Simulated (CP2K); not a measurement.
**Near-edge X-ray absorption of trimethylborane by TDDFT**

Aim: the absorption lines of gas-phase trimethylborane (B K edge), atom by atom, and how they depend on functional, basis and the core-level correction.

Calculated with CP2K 2026.2; linear-response TDDFT with core-valence separation, all-electron GAPW.

Most raw output is cut from this account.

### Step 1. The starting structure

Bond lengths: C1–B2 1.592 Å, B2–C3 1.590 Å, B2–C4 1.593 Å, C1–H5 1.110 Å, C1–H6 1.110 Å, C1–H7 1.110 Å, C3–H8 1.110 Å, C3–H9 1.110 Å, C3–H10 1.110 Å, C4–H11 1.110 Å, C4–H12 1.110 Å, C4–H13 1.109 Å. Angles: C1–B2–C3 119.3°, C1–B2–C4 120.8°, C3–B2–C4 119.8°, B2–C1–H5 109.4°, B2–C1–H6 109.4°, B2–C1–H7 110.7°, H5–C1–H6 109.3°, H5–C1–H7 109.0°, H6–C1–H7 109.1°, B2–C3–H8 109.5°, B2–C3–H9 110.3°, B2–C3–H10 109.5°, H8–C3–H9 109.1°, H8–C3–H10 109.3°.

### Step 2. Geometry

The start structure is a rough guess, built from the bonding pattern.

The input, run.inp:

```
&GLOBAL
  PROJECT mol
  RUN_TYPE GEO_OPT
  PRINT_LEVEL LOW
  PREFERRED_DIAG_LIBRARY SCALAPACK
&END GLOBAL
&MOTION
  &GEO_OPT
    OPTIMIZER BFGS
    MAX_ITER 60
    MAX_FORCE 6.0E-4
    MAX_DR 6.0E-3
    RMS_DR 3.0E-3
  &END GEO_OPT
&END MOTION
&FORCE_EVAL
  &DFT
    BASIS_SET_FILE_NAME BASIS_MOLOPT_UZH
    POTENTIAL_FILE_NAME POTENTIAL_UZH
    CHARGE 0
    &MGRID
      CUTOFF 320
      REL_CUTOFF 40
    &END MGRID
    &SCF
      EPS_SCF 1.0E-6
      MAX_SCF 60
    &END SCF
    &XC
      &XC_FUNCTIONAL PBE
      &END XC_FUNCTIONAL
    &END XC
  &END DFT
  &SUBSYS
    &CELL
      ABC 12 12 12
      PERIODIC XYZ
    &END CELL
    &TOPOLOGY
      &CENTER_COORDINATES
      &END CENTER_COORDINATES
    &END TOPOLOGY
    &COORD
      C    -0.386100    1.520600    0.279700
      B    -0.008500   -0.000500   -0.000800
      C     1.519000   -0.442600    0.028600
      C    -1.139800   -1.078500   -0.308900
      H     0.105200    2.167500   -0.476100
      H    -0.033000    1.807300    1.291700
      H    -1.484300    1.668400    0.223900
      H     2.083700    0.127700   -0.737500
      H     1.609300   -1.527800   -0.185500
      H     1.945400   -0.232700    1.031200
      H    -0.964100   -1.520500   -1.311300
      H    -1.102400   -1.880700    0.456700
      H    -2.144400   -0.608000   -0.291600
    &END COORD
    &KIND C
      BASIS_SET TZV2P-MOLOPT-PBE-GTH-q4
      POTENTIAL GTH-PBE-q4
    &END KIND
    &KIND B
      BASIS_SET TZV2P-MOLOPT-PBE-GTH-q3
      POTENTIAL GTH-PBE-q3
    &END KIND
    &KIND H
      BASIS_SET TZV2P-MOLOPT-PBE-GTH-q1
      POTENTIAL GTH-PBE-q1
    &END KIND
  &END SUBSYS
&END FORCE_EVAL
```

On the command line:

```bash
$ OMP_NUM_THREADS=2 cp2k.psmp -i run.inp -o run.out
```

The job ended after 2.2 min (2 threads of Arm Neoverse V1, shared host; peak memory 0.99 GiB).

The optimisation converged. Bond lengths (Å): C1–B2 1.575, B2–C3 1.577, B2–C4 1.571, C–H 1.098 to 1.105.

### Step 3. B K edge, PBEh(45%), aug-cc-pVDZ

One atom of each bonding pattern is excited: B2 (bonded to 3 C).

The input, run.inp:

```
&GLOBAL
  PROJECT mol
  RUN_TYPE ENERGY
  PRINT_LEVEL LOW
  PREFERRED_DIAG_LIBRARY SCALAPACK
&END GLOBAL
&FORCE_EVAL
  &DFT
    BASIS_SET_FILE_NAME EMSL_BASIS_SETS
    POTENTIAL_FILE_NAME POTENTIAL
    AUTO_BASIS RI_XAS MEDIUM
    CHARGE 0
    &MGRID
      CUTOFF 300
      REL_CUTOFF 50
      NGRIDS 5
    &END MGRID
    &QS
      METHOD GAPW
    &END QS
    &POISSON
      PERIODIC NONE
      PSOLVER WAVELET
    &END POISSON
    &SCF
      SCF_GUESS ATOMIC
      EPS_SCF 1.0E-07
      MAX_SCF 60
    &END SCF
    &XC
      &XC_FUNCTIONAL
        &HYB_GGA_XC_PBEH
          _BETA 0.45
        &END HYB_GGA_XC_PBEH
      &END XC_FUNCTIONAL
      &HF
        FRACTION 0.45
        &MEMORY
          MAX_MEMORY 3600
        &END MEMORY
      &END HF
    &END XC
    &XAS_TDP
      &DONOR_STATES
        DEFINE_EXCITED BY_INDEX
        ATOM_LIST 2
        STATE_TYPES 1s
        N_SEARCH 4
        LOCALIZE
      &END DONOR_STATES
      TAMM_DANCOFF T
      N_EXCITED 30
      GRID B 150 200
      &KERNEL
        RI_REGION 3
        &XC_FUNCTIONAL
          &HYB_GGA_XC_PBEH
            _BETA 0.45
          &END HYB_GGA_XC_PBEH
        &END XC_FUNCTIONAL
        &EXACT_EXCHANGE
          FRACTION 0.45
        &END EXACT_EXCHANGE
      &END KERNEL
    &END XAS_TDP
    &LOCALIZE
    &END LOCALIZE
  &END DFT
  &SUBSYS
    &CELL
      ABC 13 13 13
      PERIODIC NONE
    &END CELL
    &TOPOLOGY
      &CENTER_COORDINATES
      &END CENTER_COORDINATES
    &END TOPOLOGY
    &COORD
      C    -0.385700    1.509041    0.280939
      B    -0.039899   -0.000907   -0.003214
      C     1.472064   -0.446617    0.025866
      C    -1.150377   -1.068497   -0.312698
      H     0.137904    2.162018   -0.438827
      H     0.006314    1.814657    1.266349
      H    -1.455357    1.754812    0.247666
      H     2.059118    0.137956   -0.703257
      H     1.644645   -1.512450   -0.178044
      H     1.925923   -0.209161    1.003254
      H    -0.948140   -1.550044   -1.285720
      H    -1.083806   -1.896012    0.415926
      H    -2.182690   -0.694795   -0.318239
    &END COORD
    &KIND C
      BASIS_SET aug-cc-pVDZ
      POTENTIAL ALL
    &END KIND
    &KIND B
      BASIS_SET aug-cc-pVDZ
      POTENTIAL ALL
    &END KIND
    &KIND H
      BASIS_SET aug-cc-pVDZ
      POTENTIAL ALL
    &END KIND
  &END SUBSYS
&END FORCE_EVAL
```

Wall time 61 s (2 threads); peak memory 1.8 GiB; 1.8 min of CPU time.

173 basis functions. The leading line of an atom is its first one with 35 % of the strongest within 2.5 eV of its lowest line over the strength cut. The first lines with a strength over 0.0015, states within 0.01 eV together:

| atom | energy (eV) | states | strength, one atom |
| --- | --- | --- | --- |
| B2 (bonded to 3 C) | 184.46 | 1 | 0.0800 |
|  | 190.15 | 1 | 0.0031 |
|  | 190.25 | 1 | 0.0019 |
|  | 191.12 | 1 | 0.0018 |
|  | 191.96 | 1 | 0.0083 |
|  | 192.21 | 2 | 0.0049 |
|  | 192.37 | 1 | 0.0042 |

On this uncorrected scale the thresholds (GW2X ionisation energy less its shift, from the run below) lie at B2 190.4 eV; lines above them are discretised continuum.

Broadened with Gaussians of full width 0.5 eV, alike atoms added (oscillator strength per eV; rows of zeros left out):

| E (eV) | sum |
| --- | --- |
| 183.75 | 0.001 |
| 184.00 | 0.015 |
| 184.25 | 0.093 |
| 184.50 | 0.147 |
| 184.75 | 0.059 |
| 185.00 | 0.006 |
| 189.25 | 0.001 |
| 189.50 | 0.003 |
| 189.75 | 0.004 |
| 190.00 | 0.009 |
| 190.25 | 0.010 |
| 190.50 | 0.005 |
| 190.75 | 0.002 |
| 191.00 | 0.004 |
| 191.25 | 0.005 |
| 191.50 | 0.005 |
| 191.75 | 0.014 |
| 192.00 | 0.028 |
| 192.25 | 0.034 |
| 192.50 | 0.023 |
| 192.75 | 0.009 |
| 193.00 | 0.008 |
| 193.25 | 0.008 |
| 193.50 | 0.004 |
| 193.75 | 0.002 |

### Step 4. GW2X correction, B K edge

Changed: GW2X switched on. The orbitals of the earlier run with this functional and basis are copied in, so most of the SCF is skipped.

run.inp: that of step 3 with these lines changed.

```diff
@@ -25,3 +25,3 @@
     &SCF
-      SCF_GUESS ATOMIC
+      SCF_GUESS RESTART
       EPS_SCF 1.0E-07
@@ -64,2 +64,4 @@
       &END KERNEL
+      &GW2X
+      &END GW2X
     &END XAS_TDP
```

It took 22 s on 2 threads; peak memory 1.7 GiB.

The closing ENERGY line (-143.549 Ha) differs from the SCF total energy (-144.458 Ha); it is printed after the GW2X step and isn't used here.

Against PBEh(45%) in aug-cc-pVDZ, the leading line moves by +6.85 eV, to 191.31 eV.

| atom | GW2X shift (eV) | core ionisation energy (eV) | leading line (eV) | term value (eV) |
| --- | --- | --- | --- | --- |
| B2 | 6.85 | 197.21 | 191.31 | 5.90 |

### Step 5. Another functional, B K edge

Changed: functional from PBEh(45%) to PBE0.

run.inp: that of step 3 with these lines changed.

```diff
@@ -32,3 +32,2 @@
         &HYB_GGA_XC_PBEH
-          _BETA 0.45
         &END HYB_GGA_XC_PBEH
@@ -36,3 +35,3 @@
       &HF
-        FRACTION 0.45
+        FRACTION 0.25
         &MEMORY
@@ -57,3 +56,2 @@
           &HYB_GGA_XC_PBEH
-            _BETA 0.45
           &END HYB_GGA_XC_PBEH
@@ -61,3 +59,3 @@
         &EXACT_EXCHANGE
-          FRACTION 0.45
+          FRACTION 0.25
         &END EXACT_EXCHANGE
```

Run time: 58 s. Hardware: 2 threads; peak memory 1.8 GiB.

Against PBEh(45%) in aug-cc-pVDZ, the leading line moves by -3.67 eV, to 180.79 eV; the strength of B2's goes from 0.0800 to 0.0659. The next line of B2 over the strength cut lies 4.87 eV higher, against 5.69.

### Step 6. GW2X on another functional, B K edge

Changed: functional from PBEh(45%) to PBE0 and GW2X switched on. The orbitals of the earlier run with this functional and basis are copied in, so most of the SCF is skipped.

run.inp: that of step 3 with these lines changed.

```diff
@@ -25,3 +25,3 @@
     &SCF
-      SCF_GUESS ATOMIC
+      SCF_GUESS RESTART
       EPS_SCF 1.0E-07
@@ -32,3 +32,2 @@
         &HYB_GGA_XC_PBEH
-          _BETA 0.45
         &END HYB_GGA_XC_PBEH
@@ -36,3 +35,3 @@
       &HF
-        FRACTION 0.45
+        FRACTION 0.25
         &MEMORY
@@ -57,3 +56,2 @@
           &HYB_GGA_XC_PBEH
-            _BETA 0.45
           &END HYB_GGA_XC_PBEH
@@ -61,5 +59,7 @@
         &EXACT_EXCHANGE
-          FRACTION 0.45
+          FRACTION 0.25
         &END EXACT_EXCHANGE
       &END KERNEL
+      &GW2X
+      &END GW2X
     &END XAS_TDP
```

Wall time 22 s (2 threads); peak memory 1.7 GiB.

The closing ENERGY line (-143.541 Ha) differs from the SCF total energy (-144.424 Ha); it is printed after the GW2X step and isn't used here.

Against PBEh(45%) in aug-cc-pVDZ, the leading line moves by +8.98 eV, to 193.44 eV. The next line of B2 over the strength cut lies 4.87 eV higher, against 5.69.

| atom | GW2X shift (eV) | core ionisation energy (eV) | leading line (eV) | term value (eV) |
| --- | --- | --- | --- | --- |
| B2 | 12.65 | 196.99 | 193.44 | 3.55 |

### Step 7. Another basis, B K edge

Changed: basis from aug-cc-pVDZ to pc-2.

run.inp: that of step 3 with these lines changed.

```diff
@@ -93,3 +93,3 @@
     &KIND C
-      BASIS_SET aug-cc-pVDZ
+      BASIS_SET pc-2
       POTENTIAL ALL
@@ -97,3 +97,3 @@
     &KIND B
-      BASIS_SET aug-cc-pVDZ
+      BASIS_SET pc-2
       POTENTIAL ALL
@@ -101,3 +101,3 @@
     &KIND H
-      BASIS_SET aug-cc-pVDZ
+      BASIS_SET pc-2
       POTENTIAL ALL
```

The job ended after 91 s (2 threads; peak memory 2.8 GiB).

Against PBEh(45%) in aug-cc-pVDZ, the leading line moves by -0.01 eV, to 184.45 eV; the strength of B2's goes from 0.0800 to 0.0858. The next line of B2 over the strength cut lies 6.13 eV higher, against 5.69.

| atom | energy (eV) | states | strength, one atom |
| --- | --- | --- | --- |
| B2 (bonded to 3 C) | 184.45 | 1 | 0.0858 |
|  | 190.58 | 1 | 0.0066 |
|  | 190.90 | 1 | 0.0094 |
|  | 191.88 | 2 | 0.0070 |

### Step 8. The B K edge level by level

| level | exact exchange (%) | B2 (eV) |
| --- | --- | --- |
| PBE0 | 25 | 180.79 |
| PBEh(45%) | 45 | 184.46 |
| PBE0 + GW2X | 25 | 193.44 |
| PBEh(45%) + GW2X | 45 | 191.31 |

Leading lines.

### Step 9. Results

```json
{
  "B 1s ionisation energy, PBEh(45%) + GW2X": "B2 197.21 eV",
  "B K edge, leading lines, PBEh(45%) + GW2X": "B2 191.31 eV"
}
```

With GW2X the ionisation energy of B2 follows the functional less (196.99 and 197.21 eV) than the term value does (3.55 and 5.90 eV). At the B K edge the leading line of B2 moves from 180.8 eV (PBE0) to 184.5 eV (PBEh(45%)); with GW2X it lies at 193.4 eV (PBE0) and 191.3 eV (PBEh(45%)). Lines are vertical, at one geometry, with no vibrational structure. GW2X ionisation energies and lines can be off by 1 to 2 eV either way, and a good line position may hide errors that cancel. These values hold no scalar relativity. Rydberg lines, and the discretised continuum above threshold, depend on the basis and the box.

[Logs are printed without paths, hosts, clocks, repeated set-up lines and the standing remarks that a program may print on its own settings, such as how far it seeks lower states.]

[Hosts, paths, dates, database ids (printed as entryN), source tags and the programs' standing remarks are cut or masked in the printed files.]
